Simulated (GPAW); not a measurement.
## N/Pb(111): converging a work function

Wanted: a convergence study on the slab N/Pb(111).

Program: GPAW 26.7.0. Level of theory: GPAW, PAW setups; slab in vacuum. Results are calculated unless marked as measured.

## 1. The starting structure

The cell holds 5 atoms: 4 Pb and 1 N. Cell: a = 3.500 Å, b = 3.500 Å, c = 23.364 Å, α = 90.0°, β = 90.0°, γ = 60.0°. Vacuum lies along c.

## 2. Relaxing the atoms

Forces are removed first; all later runs use this geometry. The lowest 2 atoms are held at bulk positions and keep their forces.

File run.py:

```python
import json
import numpy as np
from ase import Atoms
from ase.constraints import FixAtoms
from ase.optimize import BFGS
from gpaw import GPAW, PW

slab = Atoms(
    ['Pb', 'Pb', 'Pb', 'Pb', 'N'],
    positions=[
        [0.00000, 0.00000, 7.00000],
        [1.75009, 1.01041, 9.85788],
        [3.50018, 2.02083, 12.71577],
        [0.00000, 0.00000, 15.57365],
        [3.50018, 2.02083, 16.36432]],
    cell=[[3.50018, 0.0, 0.0], [1.75009, 3.03124, 0.0], [0.0, 0.0, 23.36432]],
    pbc=[True, True, False])

slab.calc = GPAW(mode=PW(500), xc='PBE', kpts={'size': (10, 10, 1), 'gamma': True},
                 occupations={'name': 'fermi-dirac', 'width': 0.1}, nbands='140%',
                 convergence={'density': 0.0001}, maxiter=200,
                 poissonsolver={'dipolelayer': 'xy'},
                 symmetry={'tolerance': 1e-3, 'extra_ids': [1, 1, 0, 0, 0]}, txt='slab.txt')
result = {}
slab.set_constraint(FixAtoms([0, 1]))
path = []
opt = BFGS(slab, maxstep=0.2)
opt.attach(lambda: path.append((slab.get_potential_energy(), slab.positions.tolist(), slab.get_forces().tolist())))
result['relaxed'] = bool(opt.run(fmax=0.05, steps=30))
result['path'] = path
energy = slab.get_potential_energy()
fermi = slab.calc.get_fermi_level()
v = slab.calc.get_electrostatic_potential().mean((0, 1)) - fermi
n = slab.calc.get_pseudo_density().mean((0, 1))
L = slab.cell[2, 2]
z = np.arange(len(v)) * L / len(v)
low, high = slab.positions[:, 2].min(), slab.positions[:, 2].max()
below, above = np.interp([low - 4.8, high + 4.8], z, v)
slopes = [np.interp(x, z, np.gradient(v, z)) for x in (low - 4.8, high + 4.8)]
eps = np.array([[slab.calc.get_eigenvalues(k, s) for k in range(len(slab.calc.get_ibz_k_points()))]
                for s in range(slab.calc.get_number_of_spins())]) - fermi
top, bottom = eps[eps < 0].max(), eps[eps > 0].min()
dipole = slab.get_dipole_moment()[2]
print(f'energy {energy:.4f} eV, Fermi level {fermi:.4f} eV, dipole {dipole:.5f} e A')
print(f'potential 4.8 A off the faces, from the Fermi level: lower {below:.4f} eV, upper {above:.4f} eV')
print(f'slope of the potential there: lower {slopes[0]:.5f}, upper {slopes[1]:.5f} eV/A')
print(f'nearest levels on the mesh: {top:.4f} and {bottom:.4f} eV')
print('magnetic moment', round(slab.get_magnetic_moment(), 3))
result.update(energy=energy, fermi=fermi, dipole=dipole, below=below, above=above, slopes=slopes, edges=[top, bottom],
              z=z.tolist(), v=v.tolist(), n=n.tolist(), positions=slab.positions.tolist(),
              forces=slab.get_forces(apply_constraint=False).tolist(), moments=slab.get_magnetic_moments().tolist())
json.dump(result, open('result.json', 'w'))
```

Command:

```console
> OMP_NUM_THREADS=1 OPENBLAS_NUM_THREADS=1 python run.py
```

Log:

```text
Step          Energy          fmax
BFGS:    0      -20.575106        0.762074
BFGS:    1      -20.586223        0.679509
BFGS:    2      -20.612490        0.404227
BFGS:    3      -20.615639        0.204422
BFGS:    4      -20.617222        0.181019
BFGS:    5      -20.624401        0.243191
BFGS:    6      -20.627367        0.128741
BFGS:    7      -20.627884        0.059133
BFGS:    8      -20.628121        0.063328
BFGS:    9      -20.628483        0.088913
BFGS:   10      -20.628841        0.090545
BFGS:   11      -20.642917        0.052207
BFGS:   12      -20.644029        0.023141
energy -20.6115 eV, Fermi level 1.4353 eV, dipole -0.13639 e A
potential 4.8 A off the faces, from the Fermi level: lower 3.8173 eV, upper 6.1354 eV
slope of the potential there: lower -0.00217, upper 0.00006 eV/A
nearest levels on the mesh: -0.0968 and 0.1320 eV
magnetic moment 0.0
```

It took 9.6 min on 1 thread of AMD EPYC 9R14 (Zen 4), shared host; peak memory 0.3 GiB.

The steps of the relaxation:

| step | energy less that of the first step (eV) | largest force (eV/Å) |
| --- | --- | --- |
| 1 | 0.0000 | 0.7621 |
| 2 | -0.0115 | 0.6795 |
| 3 | -0.0389 | 0.4042 |
| 4 | -0.0420 | 0.2044 |
| 5 | -0.0436 | 0.1810 |
| 6 | -0.0501 | 0.2432 |
| 7 | -0.0534 | 0.1287 |
| 8 | -0.0540 | 0.0591 |
| 9 | -0.0542 | 0.0633 |
| 10 | -0.0545 | 0.0889 |
| 11 | -0.0548 | 0.0905 |
| 12 | -0.0686 | 0.0522 |
| 13 | -0.0699 | 0.0231 |

The atoms that moved most (Å):

| atom | dx | dy | dz | length |
| --- | --- | --- | --- | --- |
| N5 | 0.000 | 0.000 | 0.276 | 0.276 |
| Pb4 | 0.000 | 0.000 | 0.171 | 0.171 |
| Pb3 | 0.000 | 0.000 | 0.015 | 0.015 |

The relaxed structure:

```
Pb N
1.0
     3.50018    0.00000    0.00000
     1.75009    3.03124    0.00000
     0.00000    0.00000   23.36432
Pb N
4 1
Direct
  0.00000 0.00000 0.29960
  0.33333 0.33333 0.42192
  0.66667 0.66667 0.54490
  0.00000 0.00000 0.67386
  0.66667 0.66667 0.71220
```

This step gave:

```yaml
dipole_along_the_normal: -0.1364 e·Å
levels_nearest_the_fermi_level_on_the_mesh: -0.09676, 0.1320 eV from the Fermi level
upper_work_function: 6.135 eV
lower_work_function: 3.817 eV
```

The electrostatic potential energy of an electron (without an applied field's), less the Fermi level, planar mean oscillates, so the rows of the table below give means over windows of 1 Å about each position, cut where the curve ends. Its maxima inside the range that stand out by 2 % of the span (Å: eV): 8.4: 1.26, 11.3: 1.22, 14.2: 1.71, 21.1: 6.14. Its minima: 7.0: -21.8, 9.8: -21.7, 12.7: -22.0, 15.8: -21.5.

Electrostatic potential energy of an electron (without an applied field's), less the Fermi level, planar mean against z; means over each step:

| z (Å) | electrostatic potential energy of an electron (without an applied field's), less the Fermi level, planar mean (eV) |
| --- | --- |
| 0 | 4.26 |
| 1 | 3.82 |
| 2 | 3.82 |
| 3 | 3.81 |
| 4 | 3.77 |
| 5 | 3.33 |
| 6 | -1.62 |
| 7 | -17.3 |
| 8 | -2.05 |
| 9 | -3.97 |
| 10 | -16.7 |
| 11 | -0.684 |
| 12 | -6.41 |
| 13 | -15.4 |
| 14 | 0.381 |
| 15 | -5.77 |
| 16 | -17.2 |
| 17 | -2.74 |
| 18 | 5.69 |
| 19 | 6.12 |
| 20 | 6.13 |
| 21 | 6.14 |
| 22 | 6.14 |
| 23 | 5.97 |

Pseudo valence density, planar mean against z:

| z (Å) | pseudo valence density, planar mean (e/Å³) |
| --- | --- |
| 3.0 | 1.1e-4 |
| 3.5 | 3.6e-4 |
| 4.0 | 0.00114 |
| 4.5 | 0.00359 |
| 5.0 | 0.0120 |
| 5.5 | 0.0417 |
| 6.0 | 0.153 |
| 6.5 | 0.524 |
| 7.0 | 1.16 |
| 7.5 | 0.519 |
| 8.0 | 0.171 |
| 8.5 | 0.111 |
| 9.0 | 0.236 |
| 9.5 | 0.734 |
| 10.0 | 1.07 |
| 10.5 | 0.377 |
| 11.0 | 0.134 |
| 11.5 | 0.119 |
| 12.0 | 0.309 |
| 12.5 | 0.954 |
| 13.0 | 0.881 |
| 13.5 | 0.283 |
| 14.0 | 0.103 |
| 14.5 | 0.106 |
| 15.0 | 0.296 |
| 15.5 | 0.948 |
| 16.0 | 1.05 |
| 16.5 | 0.683 |
| 17.0 | 0.391 |
| 17.5 | 0.0914 |
| 18.0 | 0.0171 |
| 18.5 | 0.00332 |
| 19.0 | 7.3e-4 |
| 19.5 | 1.6e-4 |
| 20.0 | 3.4e-5 |

The relaxation lowered the energy of the cell by 0.0699 eV (energies extrapolated to zero smearing; the optimiser's log prints free energies). The largest force left on a free atom is 0.023 eV/Å.

## 3. The slab's potential

The work function is the vacuum plateau of the electrostatic potential less the Fermi level; a dipole layer lets the two faces have plateaus of their own.

Edit run.py of step 2 so:

```diff
@@ -3,4 +3,2 @@
 from ase import Atoms
-from ase.constraints import FixAtoms
-from ase.optimize import BFGS
 from gpaw import GPAW, PW
@@ -12,5 +10,5 @@
         [1.75009, 1.01041, 9.85788],
-        [3.50018, 2.02083, 12.71577],
-        [0.00000, 0.00000, 15.57365],
-        [3.50018, 2.02083, 16.36432]],
+        [3.50018, 2.02083, 12.73114],
+        [0.00000, 0.00000, 15.74428],
+        [3.50018, 2.02083, 16.64009]],
     cell=[[3.50018, 0.0, 0.0], [1.75009, 3.03124, 0.0], [0.0, 0.0, 23.36432]],
@@ -20,12 +18,6 @@
                  occupations={'name': 'fermi-dirac', 'width': 0.1}, nbands='140%',
-                 convergence={'density': 0.0001}, maxiter=200,
+                 convergence={'density': 1e-05}, maxiter=200,
                  poissonsolver={'dipolelayer': 'xy'},
-                 symmetry={'tolerance': 1e-3, 'extra_ids': [1, 1, 0, 0, 0]}, txt='slab.txt')
+                 symmetry={'tolerance': 1e-3}, txt='slab.txt')
 result = {}
-slab.set_constraint(FixAtoms([0, 1]))
-path = []
-opt = BFGS(slab, maxstep=0.2)
-opt.attach(lambda: path.append((slab.get_potential_energy(), slab.positions.tolist(), slab.get_forces().tolist())))
-result['relaxed'] = bool(opt.run(fmax=0.05, steps=30))
-result['path'] = path
 energy = slab.get_potential_energy()
```

Log:

```text
energy -20.6115 eV, Fermi level 1.4354 eV, dipole -0.13635 e A
potential 4.8 A off the faces, from the Fermi level: lower 3.8165 eV, upper 6.1357 eV
slope of the potential there: lower -0.00219, upper 0.00007 eV/A
nearest levels on the mesh: -0.0971 and 0.1320 eV
magnetic moment 0.0
```

The job ended after 54 s (1 thread; peak memory 0.29 GiB).

This step gave:

| Item | Value |
| --- | --- |
| dipole along the normal | -0.1363 e·Å |
| levels nearest the Fermi level on the mesh | -0.09713, 0.1320 eV from the Fermi level |
| upper work function | 6.136 eV |
| lower work function | 3.816 eV |

The electrostatic potential energy of an electron (without an applied field's), less the Fermi level, planar mean oscillates, so the rows of the table below give means over windows of 1 Å about each position, cut where the curve ends. Its maxima inside the range that stand out by 2 % of the span (Å: eV): 8.4: 1.26, 11.3: 1.23, 14.2: 1.71, 21.1: 6.14. Its minima: 7.0: -21.8, 9.8: -21.7, 12.7: -22.0, 15.8: -21.5.

The electrostatic potential energy of an electron (without an applied field's), less the Fermi level, planar mean by z; means over each step:

z (Å), electrostatic potential energy of an electron (without an applied field's), less the Fermi level, planar mean (eV) and a bar from the least value:
```
        0        4.3 ############################
        1        3.8 ###########################
        2        3.8 ###########################
        3        3.8 ###########################
        4        3.8 ###########################
        5        3.3 ##########################
        6       -1.6 ####################
        7      -17.3 
        8       -2.1 ###################
        9       -4.0 #################
       10      -16.7 #
       11       -0.7 #####################
       12       -6.4 ##############
       13      -15.4 ##
       14        0.4 #######################
       15       -5.8 ###############
       16      -17.2 
       17       -2.7 ###################
       18        5.7 #############################
       19        6.1 ##############################
       20        6.1 ##############################
       21        6.1 ##############################
       22        6.1 ##############################
       23        6.0 ##############################
```

The pseudo valence density, planar mean oscillates, so the rows of the table below give means over windows of 2.99 Å about each position, cut where the curve ends. Its maxima inside the range that stand out by 2 % of the span (Å: e/Å³): 6.9: 1.16, 9.9: 1.19, 12.7: 1.20, 15.7: 1.24. Its minima: 8.4: 0.107, 11.2: 0.106, 14.2: 0.0876.

The pseudo valence density, planar mean by z; means over each step:

| z (Å) | pseudo valence density, planar mean (e/Å³) |
| --- | --- |
| 1.50 | 1.7e-5 |
| 4.49 | 0.0188 |
| 7.48 | 0.448 |
| 10.46 | 0.451 |
| 13.46 | 0.439 |
| 16.45 | 0.564 |
| 19.44 | 0.00215 |
| 22.43 | 0 |

Force by atom:

| atom | x (eV/Å) | y (eV/Å) | z (eV/Å) | size |
| --- | --- | --- | --- | --- |
| Pb1 | 0.0000 | 0.0000 | 0.0369 | 0.0369 |
| Pb2 | 0.0000 | 0.0000 | -0.0720 | 0.0720 |
| Pb3 | 0.0000 | 0.0000 | 0.0013 | 0.0013 |
| Pb4 | 0.0000 | 0.0000 | 0.0080 | 0.0080 |
| N5 | 0.0000 | 0.0000 | 0.0223 | 0.0223 |

The potential is flat to 0.002 eV/Å where it is read, so the vacuum is wide enough.

## 4. Cutoff 200

The cutoff limits how sharply the smooth valence waves can vary, which tells mostly near the atoms.

Edit run.py of step 3 so:

```diff
@@ -16,3 +16,3 @@
 
-slab.calc = GPAW(mode=PW(500), xc='PBE', kpts={'size': (10, 10, 1), 'gamma': True},
+slab.calc = GPAW(mode=PW(200), xc='PBE', kpts={'size': (10, 10, 1), 'gamma': True},
                  occupations={'name': 'fermi-dirac', 'width': 0.1}, nbands='140%',
```

Log:

```text
energy -5.5817 eV, Fermi level 1.6941 eV, dipole -0.08578 e A
potential 4.8 A off the faces, from the Fermi level: lower 3.8370 eV, upper 5.4925 eV
slope of the potential there: lower 0.00638, upper 0.01096 eV/A
nearest levels on the mesh: -0.0814 and 0.1395 eV
magnetic moment 0.0
```

The job ended after 16 s (1 thread; peak memory 0.16 GiB).

The run finished. A setting was moved off its sound value on purpose, so it serves as a test and not as the result.

The fault put into the input: a cutoff under that of the base run: the energy of the cell lies 15 eV from the base value (ecut = 200).

The two runs compared:

| quantity | this run | sound run | difference |
| --- | --- | --- | --- |
| dipole along the normal (e·Å) | -0.085776 | -0.13635 | 0.0506 |
| upper work function (eV) | 5.4925 | 6.1357 | -0.643 |
| lower work function (eV) | 3.8370 | 3.8165 | 0.0205 |

The two runs differ clearly in the dipole along the normal: -0.0858 e·Å against -0.136 e·Å.

## 5. Cutoff 300

The cutoff limits how sharply the smooth valence waves can vary, which tells mostly near the atoms.

Edit run.py of step 4 so:

```diff
@@ -16,3 +16,3 @@
 
-slab.calc = GPAW(mode=PW(200), xc='PBE', kpts={'size': (10, 10, 1), 'gamma': True},
+slab.calc = GPAW(mode=PW(300), xc='PBE', kpts={'size': (10, 10, 1), 'gamma': True},
                  occupations={'name': 'fermi-dirac', 'width': 0.1}, nbands='140%',
```

Log:

```text
energy -14.2227 eV, Fermi level 1.5277 eV, dipole -0.12001 e A
potential 4.8 A off the faces, from the Fermi level: lower 3.8400 eV, upper 5.8844 eV
slope of the potential there: lower -0.00324, upper 0.00168 eV/A
nearest levels on the mesh: -0.0877 and 0.1329 eV
magnetic moment 0.0
```

Run time: 40 s. Hardware: 1 thread; peak memory 0.19 GiB.

The run finished. A setting was moved off its sound value on purpose, so it serves as a test and not as the result.

The fault put into the input: a cutoff under that of the base run: the energy of the cell lies 6.4 eV from the base value (ecut = 300).

Side by side:

| quantity | this run | sound run | difference |
| --- | --- | --- | --- |
| dipole along the normal (e·Å) | -0.12001 | -0.13635 | 0.0163 |
| upper work function (eV) | 5.8844 | 6.1357 | -0.251 |
| lower work function (eV) | 3.8400 | 3.8165 | 0.0236 |

The two runs differ clearly in the dipole along the normal: -0.120 e·Å against -0.136 e·Å.

## 6. Cutoff 700: ecut = 700

The cutoff limits how sharply the smooth valence waves can vary, which tells mostly near the atoms.

Edit run.py of step 5 so:

```diff
@@ -16,3 +16,3 @@
 
-slab.calc = GPAW(mode=PW(300), xc='PBE', kpts={'size': (10, 10, 1), 'gamma': True},
+slab.calc = GPAW(mode=PW(700), xc='PBE', kpts={'size': (10, 10, 1), 'gamma': True},
                  occupations={'name': 'fermi-dirac', 'width': 0.1}, nbands='140%',
```

Log:

```text
energy -21.1454 eV, Fermi level 1.4253 eV, dipole -0.13786 e A
potential 4.8 A off the faces, from the Fermi level: lower 3.8129 eV, upper 6.1657 eV
slope of the potential there: lower -0.00154, upper 0.00010 eV/A
nearest levels on the mesh: -0.0977 and 0.1311 eV
magnetic moment 0.0
```

The job ended after 1.9 min (1 thread; peak memory 0.41 GiB).

This step gave:

```
dipole along the normal                    : -0.1379 e·Å
levels nearest the Fermi level on the mesh : -0.09768, 0.1311 eV from the Fermi level
upper work function                        : 6.166 eV
lower work function                        : 3.813 eV
```

The electrostatic potential energy of an electron (without an applied field's), less the Fermi level, planar mean oscillates, so the rows of the table below give means over windows of 3 Å about each position, cut where the curve ends. Its maxima inside the range that stand out by 2 % of the span (Å: eV): 8.4: 1.26, 11.3: 1.23, 14.3: 1.71, 22.9: 6.17. Its minima: 7.0: -21.7, 9.9: -21.7, 12.7: -22.0, 15.7: -21.6.

Table of electrostatic potential energy of an electron (without an applied field's), less the Fermi level, planar mean by z; means over each step:

z (Å), electrostatic potential energy of an electron (without an applied field's), less the Fermi level, planar mean (eV) and a bar from the least value:
```
     1.50        3.9 #########################
     4.50        3.2 ########################
     7.50       -7.2 #
    10.50       -7.4 
    13.50       -7.1 #
    16.50       -7.5 
    19.50        6.1 ##############################
    22.50        6.1 ##############################
```

Table of pseudo valence density, planar mean by z:

z (Å), pseudo valence density, planar mean (e/Å³) and a bar:
```
      3.0       0.00 
      3.5       0.00 
      4.0       0.00 
      4.5       0.00 
      5.0       0.01 
      5.5       0.04 #
      6.0       0.15 ####
      6.5       0.52 #############
      7.0       1.19 ##############################
      7.5       0.52 #############
      8.0       0.17 ####
      8.5       0.11 ###
      9.0       0.24 ######
      9.5       0.73 ###################
     10.0       1.07 ###########################
     10.5       0.38 ##########
     11.0       0.13 ###
     11.5       0.12 ###
     12.0       0.30 ########
     12.5       0.95 ########################
     13.0       0.89 ######################
     13.5       0.28 #######
     14.0       0.10 ###
     14.5       0.11 ###
     15.0       0.30 #######
     15.5       0.94 ########################
     16.0       1.05 ###########################
     16.5       0.68 #################
     17.0       0.39 ##########
     17.5       0.09 ##
     18.0       0.02 
     18.5       0.00 
     19.0       0.00 
     19.5       0.00 
     20.0       0.00
```

Force by atom:

| atom | x (eV/Å) | y (eV/Å) | z (eV/Å) | size |
| --- | --- | --- | --- | --- |
| Pb1 | 0.0000 | 0.0000 | 0.0374 | 0.0374 |
| Pb2 | 0.0000 | 0.0000 | -0.0750 | 0.0750 |
| Pb3 | 0.0000 | 0.0000 | 0.0014 | 0.0014 |
| Pb4 | 0.0000 | 0.0000 | 0.0692 | 0.0692 |
| N5 | 0.0000 | 0.0000 | -0.0294 | 0.0294 |

The upper face's work function is 6.166 eV, against 6.136 eV in the first plane-wave PBE run at this geometry.

## 7. K mesh 3×3

The mesh in the plane samples the bands: a metal's Fermi level needs it dense, and band edges must lie on it.

Edit run.py of step 6 so:

```diff
@@ -16,3 +16,3 @@
 
-slab.calc = GPAW(mode=PW(700), xc='PBE', kpts={'size': (10, 10, 1), 'gamma': True},
+slab.calc = GPAW(mode=PW(500), xc='PBE', kpts={'size': (3, 3, 1), 'gamma': True},
                  occupations={'name': 'fermi-dirac', 'width': 0.1}, nbands='140%',
```

Log:

```text
energy -20.2241 eV, Fermi level 1.1514 eV, dipole -0.11998 e A
potential 4.8 A off the faces, from the Fermi level: lower 4.0413 eV, upper 6.0818 eV
slope of the potential there: lower -0.00181, upper 0.00009 eV/A
nearest levels on the mesh: -0.0387 and 0.1504 eV
magnetic moment 0.0
```

Run time: 18 s. Hardware: 1 thread; peak memory 0.24 GiB.

The run finished with changed settings (kpts = [3, 3]); it serves as a test.

Side by side:

| quantity | this run | sound run | difference |
| --- | --- | --- | --- |
| dipole along the normal (e·Å) | -0.11998 | -0.13635 | 0.0164 |
| upper work function (eV) | 6.0818 | 6.1357 | -0.0540 |
| lower work function (eV) | 4.0413 | 3.8165 | 0.225 |

One result that differs is the dipole along the normal, -0.120 e·Å against -0.136 e·Å.

## 8. K mesh 6×6

The mesh in the plane samples the bands: a metal's Fermi level needs it dense, and band edges must lie on it.

Edit run.py of step 7 so:

```diff
@@ -16,3 +16,3 @@
 
-slab.calc = GPAW(mode=PW(500), xc='PBE', kpts={'size': (3, 3, 1), 'gamma': True},
+slab.calc = GPAW(mode=PW(500), xc='PBE', kpts={'size': (6, 6, 1), 'gamma': True},
                  occupations={'name': 'fermi-dirac', 'width': 0.1}, nbands='140%',
```

Log:

```text
energy -20.5571 eV, Fermi level 1.4552 eV, dipole -0.13888 e A
potential 4.8 A off the faces, from the Fermi level: lower 3.8188 eV, upper 6.1813 eV
slope of the potential there: lower -0.00228, upper 0.00007 eV/A
nearest levels on the mesh: -0.0353 and 0.2408 eV
magnetic moment 0.0
```

Run time: 30 s. Hardware: 1 thread; peak memory 0.25 GiB.

The run finished with changed settings (kpts = [6, 6]); it serves as a test.

The two runs compared:

| quantity | this run | sound run | difference |
| --- | --- | --- | --- |
| dipole along the normal (e·Å) | -0.13888 | -0.13635 | -0.00253 |
| upper work function (eV) | 6.1813 | 6.1357 | 0.0455 |
| lower work function (eV) | 3.8188 | 3.8165 | 0.00233 |

The two runs differ clearly in the upper work function: 6.18 eV against 6.14 eV.

(Part 1 of 2 ends here.)

[Logs are printed without paths, hosts, clocks, repeated set-up lines and the standing remarks that a program may print on its own settings, such as how far it seeks lower states.]

[Hosts, paths, dates, database ids (printed as entryN), source tags and the programs' standing remarks are cut or masked in the printed files.]
